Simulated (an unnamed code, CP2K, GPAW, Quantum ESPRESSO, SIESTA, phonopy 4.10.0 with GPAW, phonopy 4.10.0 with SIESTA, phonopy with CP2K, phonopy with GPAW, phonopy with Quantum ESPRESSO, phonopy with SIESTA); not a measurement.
# PtC (Fm-3m): frozen phonons in the unit cell, part 2 of 3

Is this structure of PtC (Fm-3m) stable at the zone centre, and do the programs agree?

Quantum ESPRESSO 7.5; DFT LDA, plane waves, GBRV ultrasoft pseudopotentials (first level; the others are named where they enter).

So far, highest optical zone-centre mode (no LO-TO term) (cm⁻¹): step 5 (from forces to phonons, Quantum ESPRESSO LDA (own cell)) -544.

The structure was built from a prototype and need not be the compound's stable phase.

### Step 8. From forces to phonons, GPAW LDA (own cell)

Level of this step: DFT LDA, scalar-relativistic, plane waves, GPAW PAW setups (phonopy 4.10.0 with GPAW).

The input, phonons.py:

```python
import numpy as np
import phonopy

ph = phonopy.load('phonopy_disp.yaml', produce_fc=False, is_nac=False)
f = np.load('forces.npy')
ph.forces = f - f.mean(axis=1, keepdims=True)
ph.produce_force_constants()
ph.symmetrize_force_constants()
ph.run_qpoints([[0, 0, 0]])
print('THz', np.round(ph.qpoints.frequencies[0], 3))
ph.set_irreps([0, 0, 0], degeneracy_tolerance=0.05)
ph.show_irreps()
```

Started as:

```sh
$ python phonons.py
```

What it wrote:

```text
THz [-16.494 -16.494 -16.494  -0.      0.      0.   ]

-------------------------------
  Irreducible representations
-------------------------------
q-point: [0. 0. 0.]
Point group: m-3m
Point group at q-point: m-3m

Original rotation matrices:

     1         2         3         4         5         6
 --------  --------  --------  --------  --------  --------
  1  0  0  -1  0  0   1  1  1  -1 -1 -1   0  1  0   0 -1  0
  0  1  0   0 -1  0   0  0 -1   0  0  1   1  0  0  -1  0  0
  0  0  1   0  0 -1  -1  0  0   1  0  0  -1 -1 -1   1  1  1

     7         8         9        10        11        12
 --------  --------  --------  --------  --------  --------
  0  0 -1   0  0  1  -1 -1 -1   1  1  1   0 -1  0   0  1  0
  1  1  1  -1 -1 -1   0  0  1   0  0 -1  -1  0  0   1  0  0
  0 -1  0   0  1  0   0  1  0   0 -1  0   0  0 -1   0  0  1

    13        14        15        16        17        18
 --------  --------  --------  --------  --------  --------
  0  0  1   0  0 -1  -1  0  0   1  0  0   0  0  1   0  0 -1
 -1 -1 -1   1  1  1   0 -1  0   0  1  0   1  0  0  -1  0  0
  1  0  0  -1  0  0   1  1  1  -1 -1 -1   0  1  0   0 -1  0

    19        20        21        22        23        24
 --------  --------  --------  --------  --------  --------
 -1  0  0   1  0  0  -1 -1 -1   1  1  1   0 -1  0   0  1  0
  1  1  1  -1 -1 -1   0  1  0   0 -1  0   0  0 -1   0  0  1
  0  0 -1   0  0  1   1  0  0  -1  0  0   1  1  1  -1 -1 -1

    25        26        27        28        29        30
 --------  --------  --------  --------  --------  --------
  0  1  0   0 -1  0   0  0 -1   0  0  1   1  0  0  -1  0  0
 -1 -1 -1   1  1  1   0 -1  0   0  1  0   0  0  1   0  0 -1
  0  0  1   0  0 -1  -1  0  0   1  0  0  -1 -1 -1   1  1  1

    31        32        33        34        35        36
 --------  --------  --------  --------  --------  --------
  1  1  1  -1 -1 -1   0  1  0   0 -1  0   0  0 -1   0  0  1
[...]
37        38        39        40        41        42
 --------  --------  --------  --------  --------  --------
[...]
43        44        45        46        47        48
 --------  --------  --------  --------  --------  --------
[...]
Transformation matrix:

 0.000  0.500  0.500
 0.500  0.000  0.500
 0.500  0.500  0.000

Rotation matrices after transformation matrix:

     E         i        C4        S4       C4^2       sgh
 --------  --------  --------  --------  --------  --------
[...]
C4        S4       C4^2       sgh       C2        sgd
 --------  --------  --------  --------  --------  --------
[...]
C4^2       sgh       C2        sgd       C3        S6
 --------  --------  --------  --------  --------  --------
[...]
C2        sgd       C3        S6        C4        S4
 --------  --------  --------  --------  --------  --------
[...]
C3        S6        C2        sgd       C3        S6
 --------  --------  --------  --------  --------  --------
[...]
C4        S4        C3        S6        C4        S4
 --------  --------  --------  --------  --------  --------
[...]
0  1  0   0 -1  0   0  0  1   0  0 -1   0  0  1   0  0 -1
  1  0  0  -1  0  0   1  0  0  -1  0  0   0 -1  0   0  1  0

    C3        S6        C2        sgd       C3        S6
 --------  --------  --------  --------  --------  --------
  0 -1  0   0  1  0  -1  0  0   1  0  0   0 -1  0   0  1  0
  0  0  1   0  0 -1   0  0  1   0  0 -1   0  0 -1   0  0  1
 -1  0  0   1  0  0   0  1  0   0 -1  0   1  0  0  -1  0  0

    C2        sgd       C3        S6        C4        S4
 --------  --------  --------  --------  --------  --------
 -1  0  0   1  0  0   0  1  0   0 -1  0   1  0  0  -1  0  0
  0  0 -1   0  0  1   0  0 -1   0  0  1   0  0 -1   0  0  1
  0 -1  0   0  1  0  -1  0  0   1  0  0   0  1  0   0 -1  0

Character table:

  1 ( -16.494): T1u
    ( 3,   0.0) ( 3, 180.0) ( 1,   0.0) ( 1, 180.0) ( 1, 180.0) ( 1,   0.0)
    ( 1,   0.0) ( 1, 180.0) ( 1, 180.0) ( 1,   0.0) ( 1, 180.0) ( 1,   0.0)
    ( 1, 180.0) ( 1,   0.0) ( 1, 180.0) ( 1,   0.0) ( 0,   0.0) ( 0,   0.0)
    ( 1, 180.0) ( 1,   0.0) ( 0,   0.0) ( 0,   0.0) ( 1,   0.0) ( 1, 180.0)
    ( 0,   0.0) ( 0,   0.0) ( 1, 180.0) ( 1,   0.0) ( 0,   0.0) ( 0,   0.0)
    ( 1,   0.0) ( 1, 180.0) ( 0,   0.0) ( 0,   0.0) ( 1,   0.0) ( 1, 180.0)
    ( 0,   0.0) ( 0,   0.0) ( 1, 180.0) ( 1,   0.0) ( 0,   0.0) ( 0,   0.0)
    ( 1, 180.0) ( 1,   0.0) ( 0,   0.0) ( 0,   0.0) ( 1,   0.0) ( 1, 180.0)

  4 (  -0.000): T1u
    ( 3,   0.0) ( 3, 180.0) ( 1,   0.0) ( 1, 180.0) ( 1, 180.0) ( 1,   0.0)
    ( 1,   0.0) ( 1, 180.0) ( 1, 180.0) ( 1,   0.0) ( 1, 180.0) ( 1,   0.0)
    ( 1, 180.0) ( 1,   0.0) ( 1, 180.0) ( 1,   0.0) ( 0,   0.0) ( 0,   0.0)
    ( 1, 180.0) ( 1,   0.0) ( 0,   0.0) ( 0,   0.0) ( 1,   0.0) ( 1, 180.0)
    ( 0,   0.0) ( 0,   0.0) ( 1, 180.0) ( 1,   0.0) ( 0,   0.0) ( 0,   0.0)
    ( 1,   0.0) ( 1, 180.0) ( 0,   0.0) ( 0,   0.0) ( 1,   0.0) ( 1, 180.0)
    ( 0,   0.0) ( 0,   0.0) ( 1, 180.0) ( 1,   0.0) ( 0,   0.0) ( 0,   0.0)
    ( 1, 180.0) ( 1,   0.0) ( 0,   0.0) ( 0,   0.0) ( 1,   0.0) ( 1, 180.0)
```

Worked out from the results:

- highest optical zone-centre mode (no LO-TO term): -550.2 cm⁻¹
- lowest optical zone-centre mode: -550.2 cm⁻¹

No LO-TO term; unit eigenvectors of the mass-weighted matrix. The modes at Γ (shares of kinetic energy by element, %) (negative means imaginary):

```csv
mode,frequency (cm⁻¹),symmetry,Pt %,C %
1,-550.2,T1u,6,94
2,-550.2,T1u,6,94
3,-550.2,T1u,6,94
4,0.0,T1u,94,6
5,0.0,T1u,94,6
6,0.0,T1u,94,6
```

The highest optical mode goes from 544i cm⁻¹ in the first level to 550i cm⁻¹, in a cell 0.4 % smaller.

### Step 9. The two compared: Quantum ESPRESSO LDA GBRV ultrasoft 45 (own cell) and GPAW LDA 650 (own cell)

Both runs label their modes, so like is set beside like.

Numbers from this step:

* root-mean-square difference: 6.58 cm⁻¹
* largest difference: 6.58 cm⁻¹

Optical modes, paired by symmetry label. Frequencies side by side, by row:

```csv
q (reciprocal lattice),mode,Quantum ESPRESSO LDA GBRV ultrasoft 45 (own cell) (cm⁻¹),GPAW LDA 650 (own cell) (cm⁻¹)
0 0 0,1,-543.6,-550.2
0 0 0,2,-543.6,-550.2
0 0 0,3,-543.6,-550.2
```

The largest difference on the solved modes is 6.6 cm⁻¹, 1.2 % of the first level's largest frequency in size, on a mode that goes from 544i to 550i cm⁻¹.

### Step 10. The level's own cell, SIESTA LDA TZP

A level has its own equilibrium cell, which is sought here; levels that aren't relaxed below take the first one's cell. Strictly confined atomic orbitals (TZP) keep the basis small; forces then carry an error of the basis and a ripple from the real-space grid.

This step: DFT LDA, numerical atomic orbitals (TZP), PseudoDojo norm-conserving pseudopotentials converted to PSML (SIESTA 5.4.2).

The input, relax.py:

```python
import os
import numpy as np
from ase.io import read, write
from ase.units import Rydberg
from ase.calculators.siesta import Siesta
from ase.calculators.siesta.parameters import Species
from ase.constraints import FixSymmetry
from ase.optimize import BFGS
from ase.filters import FrechetCellFilter

def calculator(label):
    return Siesta(label='siesta', directory=label, command='mpirun -n 4 siesta < PREFIX.fdf > PREFIX.out', xc='PW92', basis_set='TZP',
                  energy_shift=0.01 * Rydberg, mesh_cutoff=800 * Rydberg, spin='non-polarized', pseudo_path=os.path.abspath('pseudo'), symlink_pseudos=True,
                  species=[Species(symbol=e, basis_set='TZP', pseudopotential=e + '.psml') for e in ['Pt', 'C']],
                  fdf_arguments={'kgrid.MonkhorstPack': ['16 0 0 0.0', '0 16 0 0.0', '0 0 16 0.0'], 'SCF.DM.Tolerance': 1e-6, 'MaxSCFIterations': 200, 'SCF.MustConverge': True,
                                 'ElectronicTemperature': '0.1 eV', 'SCF.Mixer.Weight': 0.2, 'SCF.Mixer.History': 8, 'Diag.ParallelOverK': True,
                                 'Grid.CellSampling': ['0.5 0.5 0.0', '0.5 0.0 0.5', '0.0 0.5 0.5']})

atoms = read('POSCAR')
atoms.set_constraint(FixSymmetry(atoms, symprec=1e-3))
atoms.calc = calculator('relax')
opt = BFGS(FrechetCellFilter(atoms), trajectory='relax.traj')
if not opt.run(fmax=0.002, steps=80):
    raise RuntimeError('relaxation not converged')
print('cell', atoms.cell.cellpar().round(4), 'volume per atom', round(atoms.get_volume() / len(atoms), 4))
```

The input, POSCAR:

```
Pt C 
 1.0000000000000000
     0.0000000000000000    2.1937208999999998    2.1937208999999998
     2.1937208999999993    0.0000000000000000    2.1937208999999993
     2.1937208999999993    2.1937208999999998    0.0000000000000000
 Pt  C  
   1   1
Direct
  0.0000000000000000  0.0000000000000000 -0.0000000000000000
  0.5000000000000000  0.5000000000000000  0.5000000000000000
```

Started as:

```sh
$ python relax.py
```

What it wrote:

```text
[clock times left out]
Step          Energy          fmax
BFGS:    0    -3716.388883        0.091795
BFGS:    1    -3716.389158        0.048103
BFGS:    2    -3716.389265        0.001215
cell [ 3.1067  3.1067  3.1067 60.     60.     60.    ] volume per atom 10.6008
```

Relaxation path:

```csv
step,energy less that of the first step (eV),volume (Å³)
1,0.0000,21.11
2,-0.0003,21.16
3,-0.0004,21.20
```

```csv
"conventional cell, symmetrised",before,after,change
a (Å),4.387,4.393,+0.1 %
b (Å),4.387,4.393,+0.1 %
c (Å),4.387,4.393,+0.1 %
volume (Å³/atom),10.56,10.60,+0.4 %
```

Final coordinates:

```
CELL_PARAMETERS angstrom
0.00000 2.19674 2.19674
2.19674 0.00000 2.19674
2.19674 2.19674 0.00000
ATOMIC_POSITIONS crystal
Pt 0.00000 0.00000 0.00000
C 0.50000 0.50000 0.50000
```

Worked out from the results:

```
volume per atom : 10.60 Å³
```

Its volume is 0.4 % above that of the first level.

### Step 11. Forces on displaced atoms, SIESTA LDA TZP (own cell)

The input, forces.py:

```python
import os
import numpy as np
from ase.io import read, write
from ase.units import Rydberg
from ase.calculators.siesta import Siesta
from ase.calculators.siesta.parameters import Species
from glob import glob

def calculator(label):
    return Siesta(label='siesta', directory=label, command='mpirun -n 4 siesta < PREFIX.fdf > PREFIX.out', xc='PW92', basis_set='TZP',
                  energy_shift=0.01 * Rydberg, mesh_cutoff=800 * Rydberg, spin='non-polarized', pseudo_path=os.path.abspath('pseudo'), symlink_pseudos=True,
                  species=[Species(symbol=e, basis_set='TZP', pseudopotential=e + '.psml') for e in ['Pt', 'C']],
                  fdf_arguments={'kgrid.MonkhorstPack': ['16 0 0 0.0', '0 16 0 0.0', '0 0 16 0.0'], 'SCF.DM.Tolerance': 1e-6, 'MaxSCFIterations': 200, 'SCF.MustConverge': True,
                                 'ElectronicTemperature': '0.1 eV', 'SCF.Mixer.Weight': 0.2, 'SCF.Mixer.History': 8, 'Diag.ParallelOverK': True,
                                 'Grid.CellSampling': ['0.5 0.5 0.0', '0.5 0.0 0.5', '0.0 0.5 0.5']})

forces = []
for name in sorted(glob('POSCAR-*')):
    atoms = read(name, format='vasp')
    atoms.calc = calculator(name.replace('POSCAR', 'disp'))
    forces.append(atoms.get_forces())
    print(name, 'energy', round(atoms.get_potential_energy(), 6), 'eV  largest force', round(float(abs(forces[-1]).max()), 5), 'eV/A', flush=True)
np.save('forces.npy', np.array(forces))
```

The input, POSCAR:

```
Pt C 
 1.0000000000000000
     0.0000000000000000    2.1967449999999968    2.1967449999999977
     2.1967449999999986    0.0000000000000000    2.1967449999999982
     2.1967449999999986    2.1967449999999977    0.0000000000000000
 Pt  C  
   1   1
Direct
  0.0000000000000000  0.0000000000000000  0.0000000000000000
  0.5000000000000000  0.5000000000000001  0.4999999999999999
```

The input, displace.py:

```python
import phonopy
from phonopy.interface.calculator import read_crystal_structure, write_supercells_with_displacements

cell, info = read_crystal_structure('POSCAR', interface_mode='vasp')
ph = phonopy.Phonopy(cell, supercell_matrix=[1, 1, 1], primitive_matrix='P')
ph.generate_displacements(distance=0.01)
write_supercells_with_displacements('vasp', ph.supercell, ph.supercells_with_displacements)
ph.save('phonopy_disp.yaml')
print(len(ph.supercells_with_displacements), 'displaced supercells of', len(ph.supercell), 'atoms')
```

Started as:

```sh
$ python displace.py
$ python forces.py
```

What it wrote:

```text
POSCAR-001 energy -3716.358291 eV  largest force 0.08706 eV/A
POSCAR-002 energy -3716.358301 eV  largest force 0.08735 eV/A
```

Worked out from the results:

- net force left over, by displaced cell: 7.10e-4, 3.30e-4 eV/Å

The largest force component is 0.087 eV/Å.

### Step 12. Force constants by phonopy, SIESTA LDA TZP (own cell)

phonons.py is that of step 8.

Started as:

```sh
$ python phonons.py
```

What it wrote:

```text
THz [-16.297 -16.297 -16.297  -0.     -0.     -0.   ]

-------------------------------
  Irreducible representations
-------------------------------
q-point: [0. 0. 0.]
Point group: m-3m
Point group at q-point: m-3m

Original rotation matrices:

     1         2         3         4         5         6
 --------  --------  --------  --------  --------  --------
  1  0  0  -1  0  0   1  1  1  -1 -1 -1   0  1  0   0 -1  0
  0  1  0   0 -1  0   0  0 -1   0  0  1   1  0  0  -1  0  0
  0  0  1   0  0 -1  -1  0  0   1  0  0  -1 -1 -1   1  1  1

     7         8         9        10        11        12
 --------  --------  --------  --------  --------  --------
[...]
13        14        15        16        17        18
 --------  --------  --------  --------  --------  --------
[...]
37        38        39        40        41        42
[...]
43        44        45        46        47        48
[...]
Transformation matrix:

 0.000  0.500  0.500
 0.500  0.000  0.500
 0.500  0.500  0.000

[...]
C4        S4       C4^2       sgh       C2        sgd
[...]
C4^2       sgh       C2        sgd       C3        S6
[...]
C2        sgd       C3        S6        C4        S4
[...]
C3        S6        C2        sgd       C3        S6
[...]
C4        S4        C3        S6        C4        S4
[...]
C3        S6        C2        sgd       C3        S6
 --------  --------  --------  --------  --------  --------
[...]
C2        sgd       C3        S6        C4        S4
 --------  --------  --------  --------  --------  --------
[...]
0  0 -1   0  0  1   0  0 -1   0  0  1   0  0 -1   0  0  1
  0 -1  0   0  1  0  -1  0  0   1  0  0   0  1  0   0 -1  0

Character table:

  1 ( -16.297): T1u
    ( 3,   0.0) ( 3, 180.0) ( 1,   0.0) ( 1, 180.0) ( 1, 180.0) ( 1,   0.0)
    ( 1,   0.0) ( 1, 180.0) ( 1, 180.0) ( 1,   0.0) ( 1, 180.0) ( 1,   0.0)
    ( 1, 180.0) ( 1,   0.0) ( 1, 180.0) ( 1,   0.0) ( 0,   0.0) ( 0,   0.0)
[...]
4 (  -0.000): T1u
[...]
( 0,   0.0) ( 0,   0.0) ( 1, 180.0) ( 1,   0.0) ( 0,   0.0) ( 0,   0.0)
    ( 1, 180.0) ( 1,   0.0) ( 0,   0.0) ( 0,   0.0) ( 1,   0.0) ( 1, 180.0)
```

Numbers from this step:

| Item | Value |
| --- | --- |
| highest optical zone-centre mode (no LO-TO term) | -543.6 cm⁻¹ |
| lowest optical zone-centre mode | -543.6 cm⁻¹ |

No LO-TO term; unit eigenvectors of the mass-weighted matrix. The modes at Γ (shares of kinetic energy by element, %) (negative means imaginary):

```csv
mode,frequency (cm⁻¹),symmetry,Pt %,C %
1,-543.6,T1u,6,94
2,-543.6,T1u,6,94
3,-543.6,T1u,6,94
4,0.0,T1u,94,6
5,0.0,T1u,94,6
6,0.0,T1u,94,6
```

The highest optical mode goes from 543.6i cm⁻¹ in the first level to 543.6i cm⁻¹, in a cell 0.4 % larger.

### Step 13. The two compared: Quantum ESPRESSO LDA GBRV ultrasoft 45 (own cell) and SIESTA LDA TZP (own cell)

Modes are paired by rank here, not by symmetry.

Numbers from this step:

| Quantity | Value |
| --- | --- |
| root-mean-square difference | 0 cm⁻¹ |
| largest difference | 0 cm⁻¹ |

Mode numbers are those of the first run; the acoustic modes at Γ are left out. Frequencies side by side, by row:

```csv
q (reciprocal lattice),mode,Quantum ESPRESSO LDA GBRV ultrasoft 45 (own cell) (cm⁻¹),SIESTA LDA TZP (own cell) (cm⁻¹)
0 0 0,1,-543.6,-543.6
0 0 0,2,-543.6,-543.6
0 0 0,3,-543.6,-543.6
```

The largest difference on the solved modes is 0.00 cm⁻¹, 0.0018 % of the first level's largest frequency in size.

### Step 14. The level's own cell, CP2K LDA DZVP-MOLOPT-SR-GTH

A level has its own equilibrium cell, which is sought here; levels that aren't relaxed below take the first one's cell. Gaussian orbitals (DZVP-MOLOPT-SR-GTH) carry the states and a plane-wave grid the density; both limit the forces.

This step: DFT LDA, Gaussian and plane waves, DZVP-MOLOPT-SR-GTH basis, GTH pseudopotentials (CP2K 2026.2).

The input, relax.py:

```python
import os
import numpy as np
from ase.io import read, write
from ase.units import Rydberg
from ase.calculators.cp2k import CP2K
from ase.constraints import FixSymmetry
from ase.optimize import BFGS
from ase.filters import FrechetCellFilter

INP = '''&FORCE_EVAL
 &DFT
  &XC
   &XC_FUNCTIONAL PADE
   &END
  &END
  &MGRID
   REL_CUTOFF 60
  &END
  &QS
   EPS_DEFAULT 1E-12
  &END
  &KPOINTS
   SCHEME MONKHORST-PACK 16 16 16
   GAMMA_CENTERED T
  &END
  &SCF
   EPS_SCF 2E-8
   SCF_GUESS ATOMIC
   ADDED_MOS 8
   &DIAGONALIZATION
   &END
   &MIXING
    METHOD BROYDEN_MIXING
    ALPHA 0.2
    NBUFFER 10
   &END
   &SMEAR
    METHOD FERMI_DIRAC
    ELECTRONIC_TEMPERATURE 1160
   &END
  &END
 &END
&END'''

def calculator(label):
    return CP2K(command='mpirun -n 4 cp2k.psmp -s', label=label, xc=None, basis_set='DZVP-MOLOPT-SR-GTH', basis_set_file='BASIS_MOLOPT',
                potential_file='GTH_POTENTIALS', pseudo_potential='GTH-PADE', cutoff=800 * Rydberg, max_scf=200,
                stress_tensor=True, print_level='MEDIUM', inp=INP)

atoms = read('POSCAR')
atoms.set_constraint(FixSymmetry(atoms, symprec=1e-3))
atoms.calc = calculator('relax')
opt = BFGS(FrechetCellFilter(atoms), trajectory='relax.traj')
if not opt.run(fmax=0.002, steps=80):
    raise RuntimeError('relaxation not converged')
print('cell', atoms.cell.cellpar().round(4), 'volume per atom', round(atoms.get_volume() / len(atoms), 4))
```

The input, POSCAR:

```
Pt C 
 1.0000000000000000
     0.0000000000000000    2.1937208999999998    2.1937208999999998
     2.1937208999999993    0.0000000000000000    2.1937208999999993
     2.1937208999999993    2.1937208999999998    0.0000000000000000
 Pt  C  
   1   1
Direct
  0.0000000000000000  0.0000000000000000 -0.0000000000000000
  0.5000000000000000  0.5000000000000000  0.5000000000000000
```

Started as:

```sh
$ python relax.py
```

What it wrote:

```text
[clock times left out]
Step          Energy          fmax
BFGS:    0    -3438.382198        0.946256
BFGS:    1    -3438.413251        0.582255
BFGS:    2    -3438.431194        0.036476
BFGS:    3    -3438.431262        0.001241
cell [ 3.0503  3.0503  3.0503 60.     60.     60.    ] volume per atom 10.0342
```

The steps of the relaxation:

```csv
step,energy less that of the first step (eV),volume (Å³)
1,0.0000,21.11
2,-0.0311,20.69
3,-0.0490,20.03
4,-0.0491,20.07
```

```csv
"conventional cell, symmetrised",before,after,change
a (Å),4.387,4.314,-1.7 %
b (Å),4.387,4.314,-1.7 %
c (Å),4.387,4.314,-1.7 %
volume (Å³/atom),10.56,10.03,-5.0 %
```

Final coordinates:

```xyz
2
Lattice="0.0000 2.1569 2.1569 2.1569 0.0000 2.1569 2.1569 2.1569 0.0000" Properties=species:S:1:pos:R:3 pbc="T T T"
Pt    0.0000    0.0000    0.0000
C     2.1569    2.1569    2.1569
```

Numbers from this step:

| Property | Result |
| --- | --- |
| volume per atom | 10.03 Å³ |

Its volume is 5.0 % below that of the first level, more than one functional should allow: the basis or the potentials of one of the two are at fault.

(Continued in part 3 of 3.)

[Host names and launcher messages were left out of these logs when they were recorded.]

[Logs are printed without paths, hosts, clocks, repeated set-up lines and the standing remarks that a program may print on its own settings, such as how far it seeks lower states.]

[Hosts, paths, dates, database ids (printed as entryN), source tags and the programs' standing remarks are cut or masked in the printed files.]
